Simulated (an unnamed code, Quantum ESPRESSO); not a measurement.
# black arsenene, 2 layers, AB stacking: the dipole at a withheld member of a series

Method. Quantum ESPRESSO 7.5, PBE, GBRV ultrasoft. Cell and atoms are relaxed without a field with a D3(BJ) correction and then held. Sawtooth field with dipole correction, 17 Å of vacuum in the starting cell, Fermi-Dirac smearing of 0.002 Ry; bands along a path at each field. The series steps the field along the normal.

| field along the normal | dipole (e Å) |
| --- | --- |
| 0 V/Å | 0.000 |
| 0.05 V/Å | 0.046 |
| 0.1 V/Å | 0.092 |
| 0.2 V/Å | 0.184 |
| 0.3 V/Å | 0.277 |

To predict: What is the dipole at 0.4 V/Å?

**Fit.** The rows at 0.2 V/Å and 0.3 V/Å give a slope of (0.277 − (0.184))/(0.3 − (0.2)) = 0.93, so a straight line gives 0.370 e Å. A parabola through these and the row at 0.1 V/Å gives 0.371 e Å.

**Check.** 0.370 e Å. The line misses by 0.000 and the parabola by +0.001 e Å. Both misses are under 5 % of the step from the nearer row.

**Limits.** Ions are held; semilocal gaps are too small; in strong fields empty levels can belong to the vacuum; one stacking. Members without a usable value, or on the other side of zero field or charge, are not listed.

Wall times in the study that this comes from, which may hold more runs than are used here (PBE, As, 8 atoms), all on 4 MPI ranks of Arm Neoverse V1, shared host:

| program | run | k-mesh | cutoff | runs | wall time |
| --- | --- | --- | --- | --- | --- |
| Quantum ESPRESSO's pw.x | SCF | 6×8×1 | 40 Ry | 11 | 80 s to 2.7 min each |
| Quantum ESPRESSO's pp.x | post-processing | – | – | 11 | 0.97 to 1 s each |
| Quantum ESPRESSO's pw.x | bands at fixed density | – | 40 Ry | 11 | 88 to 96 s each |

Each time is that of one step. Some steps read the files of earlier runs, which need not all be listed here.
